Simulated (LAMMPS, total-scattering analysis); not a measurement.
# Bridging oxygens and Qⁿ classes in the glass 80 SiO₂ – 17 Cr₂O₃ – 3 Li₂O

## Problem

Chromium oxide meets silicate melts in slags and in the linings of glass furnaces. How far it breaks up the silicate network bears on the viscosity of the melt and the durability of the glass. A first estimate needs only the composition, because silicon almost always binds four oxygens.

The case here is a glass of 80 SiO₂, 17 Cr₂O₃ and 3 Li₂O (mol %), made in a computer by melting and quenching a small cell. As a laboratory material it is best regarded as hypothetical: chromium oxide dissolves sparingly in silicate melts, and at this content much of it would be expected to crystallise out.

Silicon is the only network former; chromium and lithium are treated as modifiers. An oxygen bound to two silicons is bridging, and one bound to a single silicon is non-bridging. A tetrahedron with $n$ bridging corners belongs to class Qⁿ.

| quantity | symbol | value | unit | origin |
| --- | --- | --- | --- | --- |
| atoms of Si in the cell | $N_{Si}$ | 143 | – | from the composition of the simulated cell |
| atoms of O in the cell | $N_{O}$ | 384 | – | from the composition of the simulated cell |
| share of free oxygens | $f_0$ | 4.4 | % | computed [1] |
| share of oxygens with three formers | $f_3$ | 0.30 | % | computed [1] |

[1] Computed: LAMMPS, classical molecular dynamics, Morse and Coulomb pair potential with partial charges (Pedone and co-workers, 2006).

The last two entries come from the simulated glass and are needed only in part (d).

(a) From the numbers of silicon and oxygen atoms, find how many oxygens bridge and the mean number of bridges per tetrahedron.

(b) Find the share of Q³ if bridges are placed at random, and if non-bridging oxygens avoid each other.

(c) Count the mechanical constraints per atom of the network and compare them with the rigidity threshold.

(d) Extend the count to oxygens bound to no silicon or to three, and judge the estimates against the simulation.

## Solution

### The balance of silicon–oxygen bonds

Let $T=N_{Si}=143$ be the number of tetrahedra. Two approximations enter: every silicon has exactly four oxygen neighbours, and every oxygen has one or two silicon neighbours. Counting atoms and then bonds gives

$$N_{BO}+N_{NBO}=N_O,\qquad 2N_{BO}+N_{NBO}=4T,$$

and therefore

$$N_{NBO}=2N_O-4T=2\times384-4\times143=196.$$

The other $384-196=188$ oxygens bridge. The non-bridging share is

$$f_{NBO}=\frac{196}{384}=51.0\ \%.$$

In pure silica $N_O=2T$, and the formula correctly leaves no non-bridging oxygen.

Each non-bridging oxygen takes one corner of one tetrahedron, so

$$\frac{N_{NBO}}{T}=\frac{196}{143}=1.37,\qquad \bar n=4-1.37=2.63.$$

### Two ways to distribute the bridges

The mean does not fix the spread over classes. If each corner bridges independently with probability $p=\bar n/4$, the classes follow the binomial law:

$$p=\frac{2.63}{4}\approx0.657,$$

$$Q^3_{rand}=4p^3(1-p)=4\times0.657^3\times(1-0.657)=38.9\ \%.$$

If non-bridging oxygens avoid sharing a tetrahedron as far as the mean allows, only Q² and Q³ occur. Their average must equal $\bar n$, which gives

$$Q^3_{bin}=\bar n-2=2.63-2=63.0\ \%.$$

### Constraints on the network

An atom with $r\ge2$ bonds has $r/2$ bond-length constraints and $2r-3$ angular ones. This makes 7 for silicon and 2 for a bridging oxygen. A non-bridging oxygen has no angle of its own and contributes only ½. Hence

$$n_c=\frac{7T+2N_{BO}+\tfrac12N_{NBO}}{T+N_O}
=\frac{7\times143+2\times188+\tfrac12\times196}{143+384}=2.80.$$

This is below the threshold of three, so the silicate network taken alone counts as slightly floppy. The verdict does not carry over to the whole glass. The constraints of the modifier ions are left out, and chromium binds oxygen strongly enough to stiffen the structure. Against this, the count takes every angle as fixed, although the angle at a bridging oxygen is rather soft.

### Oxygens outside the simple count

The simulation is classical molecular dynamics with a fitted pair potential, not an electronic-structure calculation. Neighbours were counted within a cutoff at the first minimum of each pair function.

Oxygens by number of formers bound, simulated glass (computed: LAMMPS, classical molecular dynamics, Morse and Coulomb pair potential with partial charges (Pedone and co-workers, 2006)):

| formers bound | share (%) |
| --- | --- |
| 0 | 4.40 |
| 1 | 42.2 |
| 2 | 53.1 |
| 3 or more | 0.300 |

Some oxygens are bound to modifiers only. With $N_k$ the number of oxygens bound to $k$ silicons, the bond balance becomes

$$N_1+2N_0-N_3=2N_O-4T.$$

Dividing by $N_O$ gives the corrected non-bridging share:

$$f_1'=f_{NBO}-2f_0+f_3=51.0-2\times4.4+0.30=42.5\ \%.$$

A free oxygen uses no silicon bond, so the remaining oxygens must share the same number of bonds. Each one therefore removes two non-bridging oxygens from the simple count: itself, and another that becomes bridging.

The simulated tetrahedra are spread as follows.

Qⁿ classes over all tetrahedra, simulated glass (computed: LAMMPS, classical molecular dynamics, Morse and Coulomb pair potential with partial charges (Pedone and co-workers, 2006)):

| n | share (%) |
| --- | --- |
| 0 | 0 |
| 1 | 7.00 |
| 2 | 25.4 |
| 3 | 41.5 |
| 4 | 26.1 |

### What the simulation bears out

| quantity | this estimate | held against | unit | estimate less reference |
| --- | --- | --- | --- | --- |
| share of non-bridging oxygens | 51.0 | 42.2 (a) | % | +8.80 |
| the same with free oxygens and triclusters counted | 42.5 | 42.2 (a) | % | +0.30 |
| mean number of bridges | 2.63 | 2.87 (a) | – | −0.24 |
| share of Q3, random model | 38.9 | 41.5 (a) | % | −2.6 |
| share of Q3, two-class model | 63.0 | 41.5 (a) | % | +21.5 |

(a) Full calculation, as in [1].

The simple count puts the non-bridging share 8.80 percentage points too high, and the bond balance shows that free oxygens are the cause. The corrected share agrees with the simulation to about one oxygen in the cell. This is not an independent prediction, since $f_0$ and $f_3$ come from the same run; it checks the assumption of four neighbours per silicon. The full calculation shows that almost every silicon does have four; the rare one with five accounts for the small remainder.

The same correction explains the mean number of bridges. Lowering the non-bridging share by 8.5 points, with about 2.7 oxygens per tetrahedron, raises $\bar n$ by a little over 0.2, which is nearly the whole miss.

For Q³ the random model is low by only 2.6 points, and this too can be traced to the mean. Raising $\bar n$ to the simulated 2.87 raises $p$ by about 0.06. The slope of the binomial expression, $4p^2(3-4p)$, falls over that interval from about 0.64 to about 0.27, so Q³ gains roughly 3 points.

The two-class model fails in a way that a better mean cannot mend: its Q³ share would rise further, away from the simulated value. It also forbids Q¹ and Q⁴, which together hold about a third of the simulated tetrahedra. The near-random spread is usual at simulated quench rates, which freeze in the disorder of a hot melt, so it does not show that a slowly cooled glass would be equally random.

Composition alone thus gives a fair first picture of a network with about half its oxygens bridging, but it understates the connectivity. The weak point for this glass is the role of chromium. In the simulation most chromium ions have five or six oxygen neighbours and only about a tenth have four, so chromium is not a regular tetrahedral former. It still binds oxygen strongly and can link tetrahedra, yet an oxygen joining it to one silicon is counted here as non-bridging. The structure may therefore hold together better than the silicon-only count suggests.

### A neighbouring quantity

The same law gives the non-bridging share of a glass in which each Cr₂O₃ is replaced by three Li₂O. The numbers of silicon and oxygen atoms stay the same, so the simple count predicts no change. Simulating both glasses in the same way would test whether the free oxygens are due to chromium or appear with any modifier at this oxygen content.

Measured cost of a run of the study that this comes from (LAMMPS, dynamics of 23934 steps in all, Li10Cr62Si143O384, 599 atoms): 57 s on 1 thread of Arm Neoverse V2, shared host.
